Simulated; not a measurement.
# Adsorbates on Hf(0001) at a quarter monolayer

Which adsorbates raise and which lower the work function of Hf(0001), and does electronegativity tell?

How it was computed: unnamed code, plane waves with PAW datasets (the program's set soft_2), PBE; unreconstructed slabs of 4 layers at the tabulated experimental lattice constant with the lower two held, one adsorbate in a 2×2 cell relaxed from the site named, 6×6 k-points (12×12 for the clean 1×1 cell), 18 Å of vacuum, dipole correction. The dipole per adsorbate is the change of the cell's dipole; electronegativities are Pauling's.

Results:

```
     system  starting site  electronegativity, adsorbate less metal  clean (eV)  covered (eV)  change (eV)  dipole per adsorbate (D)
Cs/Hf(0001)            fcc                                    −0.51        4.33          1.53        −2.80                     +2.63
 K/Hf(0001)            fcc                                    −0.48        4.33          1.60        −2.73                     +2.57
Ba/Hf(0001)            fcc                                    −0.41        4.33          1.96        −2.37                     +2.23
Ca/Hf(0001)            fcc                                    −0.30        4.33          2.15        −2.19                     +2.05
Na/Hf(0001)            fcc                                    −0.37        4.33          2.25        −2.08                     +1.96
La/Hf(0001)            fcc                                    −0.20        4.33          2.46        −1.87                     +1.75
 Y/Hf(0001)            fcc                                    −0.08        4.33          2.49        −1.84                     +1.73
Mg/Hf(0001)            fcc                                    +0.01        4.33          3.14        −1.19                     +1.11
 F/Hf(0001)            fcc                                    +2.68        4.33          4.02        −0.31                     +0.29
Br/Hf(0001)            fcc                                    +1.66        4.33          4.06        −0.27                     +0.26
 O/Hf(0001)            fcc                                    +2.14        4.33          4.08        −0.26                     +0.23
Cl/Hf(0001)            fcc                                    +1.86        4.33          4.11        −0.22                     +0.21
 H/Hf(0001)            fcc                                    +0.90        4.33          4.24        −0.09                     +0.08
 N/Hf(0001)            fcc                                    +1.74        4.33          4.40        +0.07                     −0.08
 S/Hf(0001)            fcc                                    +1.28        4.33          4.57        +0.24                     −0.23
 C/Hf(0001)            fcc                                    +1.25        4.33          4.77        +0.43                     −0.42
Si/Hf(0001)            fcc                                    +0.60        4.33          4.92        +0.59                     −0.57
 B/Hf(0001)            fcc                                    +0.74        4.33          4.97        +0.63                     −0.61
```

**Reading.** The change runs from −2.80 eV (Cs/Hf(0001)) to +0.63 eV (B/Hf(0001)); falls of over 0.15 eV: 12, rises: 4, in between: 2. Over all rows it follows the electronegativity of the adsorbate loosely (correlation 0.77); among the 10 adsorbates with an electronegativity over 1.8 alone the correlation is −0.80. Of the 10 adsorbates whose electronegativity passes the metal's by 0.25 or more, 4 raise it by over 0.15 eV; among these the change falls with electronegativity (correlation −0.80). A positive dipole has its positive end outwards. Worked for Cs/Hf(0001): +2.63 D is +0.548 e·Å, one in 35.5 Å², and the Helmholtz step −180.95 V·Å × p/A is −2.80 eV against a change of −2.80 eV; what is left is a shift on the thin slab's other side.

What the numbers leave out: One starting site was run; real layers may sit elsewhere, sink into the surface or rebuild it. Changes under about 0.15 eV are within the error of slabs this thin. The runs are without spin. The table is a selection: not every member that was run is listed.

Wall times in the study that this comes from, which may hold more runs than are used here (PBE, cutoff 420 eV), on shared hosts:

| run | formula | atoms | k-mesh | hardware | runs | wall time |
| --- | --- | --- | --- | --- | --- | --- |
| relaxation of atoms | various | 4 to 37 | 4×4×1 to 12×12×1 | 4 threads of Arm Neoverse V1 | 42 | 27 s to 48 min each |
| relaxation of atoms and DOS | various | 17 to 18 | 6×6×1 | 4 threads of Arm Neoverse V1 | 26 | 4 to 35 min each |
| relaxation of atoms | Hf; Hf36O; Hf4O | 4 to 37 | 4×4×1 to 12×12×1 | 4 threads of Arm Neoverse V2 | 3 | 27 s to 29 min each |
| relaxation of atoms and DOS | Hf16O; Hf8O | 17 to 18 | 6×6×1 | 4 threads of Arm Neoverse V2 | 2 | 7 to 12 min each |
| relaxation of atoms | Hf; Hf36C; Hf4C | 4 to 37 | 4×4×1 to 12×12×1 | 8 threads of Arm Neoverse V2 | 3 | 16 s to 19 min each |
| relaxation of atoms and DOS | Hf16C; Hf8C | 17 to 18 | 6×6×1 | 8 threads of Arm Neoverse V2 | 2 | 4.1 to 11 min each |

[Logs are printed without paths, hosts, clocks, repeated set-up lines and the standing remarks that a program may print on its own settings, such as how far it seeks lower states.]
